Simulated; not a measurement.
# Screened interactions in SrMoO3 (Pm-3m)

Wanted: the parameters of a Hubbard-Kanamori model for SrMoO3 (Pm-3m).

Main program and level: unnamed code; non-magnetic LDA, then constrained RPA, plane waves, PAW.

**1. Set-up**

It takes space group Pm-3m (No. 221, cubic). The conventional cell has a = 3.976 Å, b = 3.976 Å, c = 3.976 Å, α = 90.00°, β = 90.00°, γ = 90.00°. Nearest to Sr lie 12 O at 2.81 Å. Mo has 6 O at 1.99 Å nearest. O has 2 Mo at 1.99 Å and 4 Sr at 2.81 Å nearest. Farther neighbours and most contacts between anions are not listed.

 The program's search for lower electronic states was switched off, so nothing shows that the state found is the lowest. The default PAW set here is soft_2. Its files were made with PBE.

**2. LDA bands and orbital weights**

This step: DFT, LDA, plane waves, PAW.

input.yaml reads:

```yaml
crystal:
  lattice:
    - [0.0, -3.976, 0.0]
    - [0.0, 0.0, 3.976]
    - [-3.976, 0.0, 0.0]
  atoms:
    - { symbol: Sr, position: [0.0, 0.0, 0.0] }
    - { symbol: Mo, position: [0.5, 0.5, 0.5] }
    - { symbol: O, position: [0.5, 0.5, 0.0] }
    - { symbol: O, position: [0.5, 0.0, 0.5] }
    - { symbol: O, position: [0.0, 0.5, 0.5] }
kpoints:
  mp_grid: { grid: [8, 8, 8] }
  band_path:
    path:
      - [[0.0, 0.0, 0.0], [0.0, 0.5, 0.0], [0.5, 0.5, 0.0], [0.0, 0.0, 0.0], [0.5, 0.5, 0.5], [0.0, 0.5, 0.0]]
      - [[0.5, 0.5, 0.5], [0.5, 0.5, 0.0]]
    npoints: 10
hamiltonian:
  xc: lda
scf:
  occupations: { method: gaussian, width: 0.08 }
  n_extra_bands: 19
  max_iter: 150
  lower_state_search: "off"
output:
  eigenvalues: true
  fatbands: true
  write_density: true
  write_potential: true
  elf: true
  volumetric_format: npy
```

Launch:

```console
dft run input.yaml --threads 16 --pin off --max-ram 36864MiB --backend cpu --events-out ev --progress --plain --runs-dir out
```

Numbers of over 12 decimals in the logs are rounded to 6 here.

Output:

```text
scf.n_extra_bands = 19 over 21 filled bands (N_el = 42.0): the run solves 40 bands
Engine: dft, x86_64-unknown-linux-gnu
Pseudopotentials: kind: paw
Pseudopotential: Sr, paw, valence charge 10, recommended cutoff 420 eV (normal), Sr.paw
Pseudopotential: Mo, paw, valence charge 14, recommended cutoff 420 eV (normal), Mo.paw
Pseudopotential: O, paw, valence charge 6, recommended cutoff 420 eV (normal), O.paw
Functional definition: SPW92
  exchange = slater_x
  correlation = pw_c
Crystal: 5 atoms, lattice volume = 62.855 Å³
Basis set: ecut = 420 eV, 1237 PW (Γ)
Bands: 40, of which v1, the nominal top of the filled ones, is band 21 counted from 1 (20 counted from 0)
Symmetry: 48 space group operations
Space group: Pm-3m (ITA 221), of the structure as read, at distance tolerance 4.0e-5 Å
k-points: 35 of 512
Non-local potential: Sr, projectors of the file, l = 0: 3, l = 1: 2, l = 2: 2
Non-local potential: Mo, projectors of the file, l = 0: 3, l = 1: 2, l = 2: 2, l = 3: 1
Non-local potential: O, projectors of the file, l = 0: 2, l = 1: 2, l = 2: 1
PAW form: soft (Blöchl's): semilocal exchange-correlation on the pseudo side does not see the compensation charge
PAW frozen core: Sr, regenerated for the run's functional, and the local potential with it (the file was generated under x = pbe(κ = 0.804, μ = 0.219515), c = pbe(β = 0.066725))
PAW frozen core: Mo, regenerated for the run's functional, and the local potential with it (the file was generated under x = pbe(κ = 0.804, μ = 0.219515), c = pbe(β = 0.066725))
PAW frozen core: O, regenerated for the run's functional, and the local potential with it (the file was generated under x = pbe(κ = 0.804, μ = 0.219515), c = pbe(β = 0.066725))
PAW one-centre angular grid: Sr, 110 points (default); XC on 64 Gauss nodes
PAW one-centre angular grid: Mo, 590 points (default); XC on 64 Gauss nodes
PAW one-centre angular grid: O, 110 points (default); XC on 64 Gauss nodes
Initial density: superposition of atomic densities (neutral atoms: chi_scale 0, normalization atom), corrected by the library's trained network
Initial wavefunctions: pseudopotential atomic-orbital guess
Functional: x = slater, c = lda
SCF iter   1: F=—  HF=-9958.208281 eV  |F-HF|=—  |Δ(HF+E_count)|=         —  Δρ=1.59e-2  dr2=1.37e-1  ethr=1.77e-3  ⟨swp⟩=8.0  Hψ=7281  notcnv=0  defer=258
preconditioner: auto → Resta (q_TF=auto, 2.551 Å⁻¹)  ε∞=3.0  [insulator: Δε(μ)=0.231 eV  Ē_g=18.708 eV  σ=0.080 eV  W_gap=0.63  n_scr=18 (ndim 8)  ℏωp=26.5 eV  f_vac=0.002  D(μ)=0.71/eV (n_scr^D=0)  ε∞_Penn≈3.0]
SCF iter   2: F=—  HF=-9958.180391 eV  |F-HF|=—  |Δ(HF+E_count)|=   2.79e-2  Δρ=7.61e-3  dr2=3.65e-2  ethr=3.25e-4  ⟨swp⟩=1.8  Hψ=1833  notcnv=0  defer=352
SCF iter   3: F=—  HF=-9958.170890 eV  |F-HF|=—  |Δ(HF+E_count)|=   9.50e-3  Δρ=1.06e-3  dr2=2.59e-4  ethr=8.69e-5  ⟨swp⟩=2.0  Hψ=1530  notcnv=0  defer=352
SCF iter   4: F=—  HF=-9958.170818 eV  |F-HF|=—  |Δ(HF+E_count)|=   7.29e-5  Δρ=2.89e-4  dr2=6.40e-5  ethr=6.18e-7  ⟨swp⟩=2.0  Hψ=1589  notcnv=0  defer=352
SCF iter   5: F=—  HF=-9958.170798 eV  |F-HF|=—  |Δ(HF+E_count)|=   1.94e-5  Δρ=3.69e-5  dr2=1.52e-6  ethr=1.52e-7  ⟨swp⟩=2.0  Hψ=1391  notcnv=0  defer=371
SCF iter   6: F=-9958.170798 eV  HF=-9958.170798 eV  |F-HF|=7.89e-8  |Δ(HF+E_count)|=   2.82e-7  Δρ=1.02e-5  dr2=9.97e-8  ethr=2.38e-10  ⟨swp⟩=11.3  Hψ=7345  notcnv=0
SCF 1 converged in 6 iterations: F = -9958.170798 eV  dr2 = 9.97e-8
  greatest PAW one-centre occupation: 0.999 electrons in one spin orbital (limit 2), on the Mo atom at site 1 (counted from 0), in its partial waves of l = 0
NSCF: frozen V_eff on 62 k-points
SCF converged after 6 iterations
Free energy (F): -9958.170798 eV
Harris-Foulkes:  -9958.170798 eV  (|F-HF|=7.89e-8)
Internal energy: -9958.168461 eV  (E = F + TS)
E sigma→0 (E₀):  -9958.169629 eV
Entropy (-TS):   -0.002337 eV (-0.467 meV/atom)
Fermi energy:    13.462629 eV
--- Per-component energies (eV) ---
  E_band       = -183.883083
  E_kinetic    = 1209.127842
  E_local      = -2663.377981  (includes V_loc(G=0)·N_el)
  E_nonlocal   = 501.736865
  E_hartree    = 869.599977
  E_xc         = -571.918043
  E_vxc        = -670.734591  (∫ρ·V_xc dr)
  E_paw        = -6126.968984  (= ΣΔE_a)
  E_vpaw       = -299.855913  (= ΣTr[D̂ρ^β])
  E_aug_tail   = 0.007554  (compensation charges beyond the density's cutoff)
  E_ewald      = -3177.433408
  E_core_change = 1.057716  (= ΣΔE_core)
  E_smearing   = -0.002337  (= −TS)
  E_closure    = 0.000000  (closes the sum)
  Σ components = -9958.170798   (vs F -9958.170798, Δ=0.00e0)
--- Band table (eV; the first three rows and the last of 35) ---
  k-point 0: bands = [... 17 lower, 9.5786, 9.5786, 9.5786, 11.4853, 11.4853, 11.4853, 15.2559, 15.2559, ... 15 higher]
  k-point 1: bands = [... 17 lower, 9.0636, 9.4834, 9.4834, 11.5133, 11.9798, 11.9798, 15.2595, 15.6929, ... 15 higher]
  k-point 2: bands = [... 17 lower, 8.5408, 9.3804, 9.3804, 11.5831, 12.9435, 12.9435, 15.2647, 16.2825, ... 15 higher]
  k-point 34: bands = [... 17 lower, 10.0929, 10.0929, 10.0929, 15.2566, 15.2566, 15.2566, 16.8687, 16.8687, ... 15 higher]
```

Wall time 0.89 s (16 threads of Intel Xeon 6975P-C (Granite Rapids), shared host); peak memory 0.55 GiB; 7 s of CPU time.

The electronic bands at the labelled points (eV, zero at the Fermi level):

```tsv
point	band 18	band 19	band 20	band 21	band 22	band 23	band 24	band 25
Γ	-3.88	-3.88	-3.88	-1.98	-1.98	-1.98	1.79	1.79
halfway	-4.92	-4.08	-4.08	-1.88	-0.52	-0.52	1.80	2.82
X	-5.26	-4.17	-4.17	-1.78	0.71	0.71	1.81	3.81
halfway	-4.89	-4.69	-4.00	-0.42	0.72	0.93	2.74	4.32
M	-4.91	-4.89	-3.45	0.74	0.74	1.49	2.95	4.48
halfway	-4.78	-4.54	-4.11	-0.58	-0.37	0.02	2.58	3.55
Γ	-3.88	-3.88	-3.88	-1.98	-1.98	-1.98	1.79	1.79
halfway	-4.32	-4.32	-3.98	0.10	0.18	0.18	4.00	4.12
R	-3.37	-3.37	-3.37	1.79	1.79	1.79	3.41	3.41
halfway	-4.32	-4.15	-3.89	0.28	1.02	1.07	4.39	4.44
X	-5.26	-4.17	-4.17	-1.78	0.71	0.71	1.81	3.81
jump to R	-3.37	-3.37	-3.37	1.79	1.79	1.79	3.41	3.41
halfway	-4.02	-4.02	-3.41	1.15	1.15	1.65	3.70	4.57
M	-4.91	-4.89	-3.45	0.74	0.74	1.49	2.95	4.48
```

Of the projections kept (Mo 4d, O 2p), the largest for each band there; the rest of the weight can lie on other orbitals:

```tsv
point	band 18	band 19	band 20	band 21	band 22	band 23	band 24	band 25
Γ	O 2p 0.98	O 2p 0.98	O 2p 0.98	Mo 4d 0.98	Mo 4d 0.98	Mo 4d 0.98	Mo 4d 0.70	Mo 4d 0.70
X	O 2p 0.93	O 2p 0.97	O 2p 0.97	Mo 4d 1.00	Mo 4d 0.67	Mo 4d 0.67	Mo 4d 0.77	O 2p 0.07
M	O 2p 0.95	O 2p 0.95	O 2p 0.99	Mo 4d 0.68	Mo 4d 0.68	Mo 4d 0.59	Mo 4d 0.63	O 2p 0.10
Γ	O 2p 0.98	O 2p 0.98	O 2p 0.98	Mo 4d 0.98	Mo 4d 0.98	Mo 4d 0.98	Mo 4d 0.70	Mo 4d 0.70
R	O 2p 0.99	O 2p 0.99	O 2p 0.99	Mo 4d 0.61	Mo 4d 0.61	Mo 4d 0.61	-	-
X	O 2p 0.93	O 2p 0.97	O 2p 0.97	Mo 4d 1.00	Mo 4d 0.67	Mo 4d 0.67	Mo 4d 0.77	O 2p 0.07
```

ELF in the ac plane at fractional y = 0.500, with atoms of Mo and O within 0.2 Å of it. It is the smooth field of the valence electrons, not physical close to the nuclei.

Ten even steps from '_' (0.02) to '@' (0.80), each cell a mean:
```
____..==%%@@%%**%%@@##--____
______::**@@@@@@@@%%++..____
==::....::==++++++==::....--
%%##==....::----::::..::++##
@@@@##::::**######++::==%%@@
##@@@@--==%%%%##%%##::++@@%%
--##@@====%%**==####--++@@**
**%%@@--==%%%%**%%##--++@@%%
@@@@%%----##%%%%%%**::==@@@@
@@%%++::..--======::..::**%%
++==....::----==--::....::==
..____..++%%@@@@@@##==..__..
______==%%@@%%##@@@@##::____
____..++@@@@**--##@@%%==____
```
Columns run along a (4.0 Å), rows up along c (4.0 Å). Atoms in or near the plane, at fractional coordinates: Mo at (0.50, 0.50), O at (0.50, 0.00), O at (0.00, 0.50).

Valence density in the ac plane at fractional y = 0.500, with atoms of Mo and O within 0.2 Å of it. It is the smooth field of the valence electrons, not physical close to the nuclei.

Ten even steps from '_' (0.0 e/Å³) to '@' (7.2 e/Å³), each cell a mean:
```
__________--**%%++::________
__________..--==::..________
____________......__________
____________......__________
::..______::====--..____..::
##++::__..++##%%##--....::++
@@##::..::**%%@@%%==....==%%
%%++::....++%%%%##==....--**
--::..__..--++**++::____..--
__________....::..__________
____________....____________
__________..::::::__________
__________::++##++..________
__________--%%@@##::________
```
Columns run along a (4.0 Å), rows up along c (4.0 Å). Atoms in or near the plane, at fractional coordinates: Mo at (0.50, 0.50), O at (0.50, 0.00), O at (0.00, 0.50).

**3. Constrained RPA: Mo t2g, bands v1 to c2, 4×4×4 mesh, medium accuracy**

Constrained RPA screens the interaction with every transition except those inside the target bands, which a later many-body model would treat itself.

This step: constrained RPA on LDA, plane waves, PAW.

input.yaml, the sections that differ from step 2:

```yaml
kpoints:
  mp_grid: { grid: [8, 8, 8] }
output:
  crpa:
    kmesh: [4, 4, 4]
    target_bands: [v1, c2]
    projections: [{ species: Mo, l: d, shell: 4, orbitals: [dxz, dyz, dxy] }]
  local_orbitals:
    kmesh: [8, 8, 8]
    orbitals: [{ species: Mo, l: d, shell: 4, orbitals: [dxz, dyz, dxy] }]
    window: { bands: [v1, c2] }
    seedname: lo
# crystal, hamiltonian, scf: as in step 2
```

Output:

```text
[...]
Crystal: 5 atoms, lattice volume = 62.855 Å³
Basis set: ecut = 420 eV, 1237 PW (Γ)
Bands: 40, of which v1, the nominal top of the filled ones, is band 21 counted from 1 (20 counted from 0)
Symmetry: 48 space group operations
[...]
k-points: 35 of 512
[...]
SCF iter   1: F=—  HF=-9958.208279 eV  |F-HF|=—  |Δ(HF+E_count)|=         —  Δρ=1.59e-2  dr2=1.37e-1  ethr=1.77e-3  ⟨swp⟩=8.0  Hψ=7281  notcnv=0  defer=258
[...]
SCF iter   6: F=-9958.170798 eV  HF=-9958.170798 eV  |F-HF|=7.89e-8  |Δ(HF+E_count)|=   2.82e-7  Δρ=1.02e-5  dr2=9.97e-8  ethr=2.38e-10  ⟨swp⟩=11.3  Hψ=7318  notcnv=0
SCF 1 converged in 6 iterations: F = -9958.170798 eV  dr2 = 9.97e-8
[...]
NSCF: frozen V_eff on 38 k-points
[...]
cRPA screening: q 1/64
cRPA screening: q 2/64
cRPA screening: q 8/64 (q-point 3)
cRPA screening: q 11/64 (q-point 6)
cRPA screening: q 23/64 (q-point 7)
cRPA screening: q 35/64 (q-point 11)
cRPA screening: q 38/64 (q-point 22)
cRPA screening: q 46/64 (q-point 23)
cRPA screening: q 58/64 (q-point 27)
cRPA screening: q 64/64 (q-point 43)
SCF converged after 6 iterations
Free energy (F): -9958.170798 eV
[...]
Internal energy: -9958.168461 eV  (E = F + TS)
E sigma→0 (E₀):  -9958.169629 eV
Entropy (-TS):   -0.002337 eV (-0.467 meV/atom)
Fermi energy:    13.462629 eV
[...]
--- Band table (eV; the first three rows and the last of 35) ---
  k-point 0: bands = [... 17 lower, 9.5786, 9.5786, 9.5786, 11.4853, 11.4853, 11.4853, 15.2559, 15.2559, ... 15 higher]
  k-point 1: bands = [... 17 lower, 9.0636, 9.4834, 9.4834, 11.5133, 11.9798, 11.9798, 15.2595, 15.6929, ... 15 higher]
  k-point 2: bands = [... 17 lower, 8.5408, 9.3804, 9.3804, 11.5831, 12.9435, 12.9435, 15.2647, 16.2825, ... 15 higher]
  k-point 34: bands = [... 17 lower, 10.0929, 10.0929, 10.0929, 15.2566, 15.2566, 15.2566, 16.8687, 16.8687, ... 15 higher]
--- cRPA (band scheme, projected local orbitals): target bands 21..23 (1-based), 3 Wannier function(s), 4×4×4 mesh, 46 bands' worth read of 51 solved, ecut_chi 136.0 eV, v(q+G=0) probe_charge, pair densities all_electron ---
  bands read: the sum over 46 bands ends inside a degenerate multiplet in 16 slots, whose members it reads at an even weight; the widest, k=0: bands 45 to 47 (counted from 1) at 2/3 each
  χ-basis size per q: N_G = 208..251
  window electrons = 2.0000, filled by tetrahedron_uncorrected; constrained ε̄⁻¹(q = 0, 0) head = 0.193852; min gauge Gram eig = 0.5944
  Kanamori averages over each shell's own Wannier functions (sites counted from 0, functions from 1):
    Site 1, 4D, 3 of 5 d orbitals (Wannier functions 1, 2, 3; wannier90's mr 2, 3, 5):
      screened: U = 2.9854 eV, U' = 2.3774 eV, J = 0.2913 eV
      screened, to within: U = 3.6e-3 eV, U' = 3.6e-3 eV, J = 4.5e-4 eV
      bare: V = 11.6302 eV, V' = 10.7254 eV, J = 0.4057 eV
  Hermiticity witness max|P − P†| over intra, direct and exchange elements: 7.11e-15 eV (screened), 1.43e-19 eV (bare)
  Reality witness max|Im| over intra, direct and exchange elements: 6.55e-20 eV (screened), 3.29e-19 eV (bare)
```

The job ended after 6.5 s (16 threads; peak memory 0.82 GiB).

This step gave:

- U: 2.985 eV
- U prime (inter-orbital): 2.377 eV
- J: 0.2913 eV
- bare V: 11.63 eV
- bare J: 0.4057 eV
- stated bound on U: 0.003573 eV
- U over bare V: 0.2567
- electrons in the window: 2.000
- head of the constrained inverse dielectric matrix: 0.1939
- least eigenvalue of the projection's overlap: 0.5944
- target functions: 3
- bands in the sums: 46
- r.m.s. miss of the model bands: 0.001095 eV
- width of the target bands: 3.771 eV
- weight of the projected orbitals in the window: 0.7208

On the Mo t2g shell, screening brings the on-site interaction from 11.6 eV down to U = 2.99 eV.

Kanamori averages over each shell's functions. Crpa shells, by row:

```tsv
site	element	shell	orbitals	U (eV)	U' (eV)	J (eV)	bare V (eV)	bare V' (eV)	bare J (eV)	bound on U (eV)
2	Mo	4D	3	2.985	2.377	0.2913	11.63	10.73	0.4057	0.003573
```

Density-density elements U_iijj, eV. U matrix, by row:

```tsv
orbital	Mo2 dxz	Mo2 dyz	Mo2 dxy
Mo2 dxz	2.985	2.377	2.377
Mo2 dyz	2.377	2.985	2.377
Mo2 dxy	2.377	2.377	2.985
```

Exchange elements U_ijji, eV. J matrix, by row:

```tsv
orbital	Mo2 dxz	Mo2 dyz	Mo2 dxy
Mo2 dxz	-	0.291	0.291
Mo2 dyz	0.291	-	0.291
Mo2 dxy	0.291	0.291	-
```

Projected local orbitals of the target window. The electronic bands at the labelled points (eV, zero at the Fermi level; # counts the bands kept):

```tsv
point	#1	#2	#3
Γ	-1.98	-1.98	-1.98
halfway	-1.88	-0.52	-0.52
X	-1.78	0.71	0.71
halfway	-0.42	0.72	0.93
M	0.74	0.74	1.49
halfway	-0.58	-0.37	0.02
Γ	-1.98	-1.98	-1.98
halfway	0.10	0.18	0.18
R	1.79	1.79	1.79
halfway	0.28	1.02	1.07
X	-1.78	0.71	0.71
jump to R	1.79	1.79	1.79
halfway	1.15	1.15	1.65
M	0.74	0.74	1.49
```

The same for Kohn-Sham, solved directly:

```tsv
point	#1	#2	#3
Γ	-1.98	-1.98	-1.98
X	-1.78	0.71	0.71
M	0.74	0.74	1.49
Γ	-1.98	-1.98	-1.98
R	1.79	1.79	1.79
X	-1.78	0.71	0.71
R	1.79	1.79	1.79
M	0.74	0.74	1.49
```

The first set of electronic bands as a text plot (rows in eV):

```
    1.7 |                                    ****         ****
    1.6 |              *                         *            ***
    1.4 |             * *                   *    **        *
    1.2 |            *   *                         *        *
    1.1 |           *                      *      * *        *
    0.9 |                 *                          *        *
    0.8 |       ********                           *  ****     **
    0.6 |      *        **               **
    0.5 |             *  * **
    0.3 |            *    *                         *
    0.1 |     *           *             *
    0.0 |           *      ***
   -0.2 |    *             **                        *
   -0.3 |                    *         *
   -0.5 |   *                 *        *
   -0.6 |                    *
   -0.8 |          *          *      **               *
   -1.0 |                     **     **
   -1.1 |         *
   -1.3 |  *                   *                       *
   -1.4 |                      **   *
   -1.6 | *                     *                       *
   -1.7 |     ****              ** *                     *
   -1.9 |*****                   ***
         Γ      X      M          Γ            R        X|R     M
```

Onsite levels, by row:

```tsv
orbital	level less Fermi level (eV)
Mo2 dxz	0.2555
Mo2 dyz	0.2555
Mo2 dxy	0.2555
```

Largest distinct elements between sites. Hoppings, by row:

```tsv
from	to	cell	distance (Å)	t (eV)
Mo2 dxy	Mo2 dxy	1 0 0	3.976	-0.4055
Mo2 dxz	Mo2 dxz	0 -1 -1	5.623	-0.1029
Mo2 dyz	Mo2 dyz	0 0 -1	3.976	-0.0441
Mo2 dxy	Mo2 dxy	0 0 2	7.952	0.0199
Mo2 dxy	Mo2 dxy	-2 0 -1	8.891	-0.0136
Mo2 dyz	Mo2 dxy	0 -1 1	5.623	0.0113
Mo2 dyz	Mo2 dyz	2 -2 0	11.25	-0.0072
Mo2 dxy	Mo2 dxy	-1 -1 1	6.887	-0.0061
Mo2 dxy	Mo2 dyz	-1 -1 1	6.887	0.0054
Mo2 dxy	Mo2 dxy	0 -1 -1	5.623	0.0047
Mo2 dyz	Mo2 dyz	0 2 1	8.891	0.0038
Mo2 dxz	Mo2 dxz	0 -3 0	11.93	-0.003
```

(Part 1 of 2 ends here.)

[Paths, hosts, dates, memory and timing lines, banners, echoed tables and standing remarks are left out of the program output.]

[Logs are printed without paths, hosts, clocks, repeated set-up lines and the standing remarks that a program may print on its own settings, such as how far it seeks lower states.]

[Runs of the session that timed out or met a known fault of the program may be left out.]

[Hosts, paths, dates, database ids (printed as entryN), source tags and the programs' standing remarks are cut or masked in the printed files.]
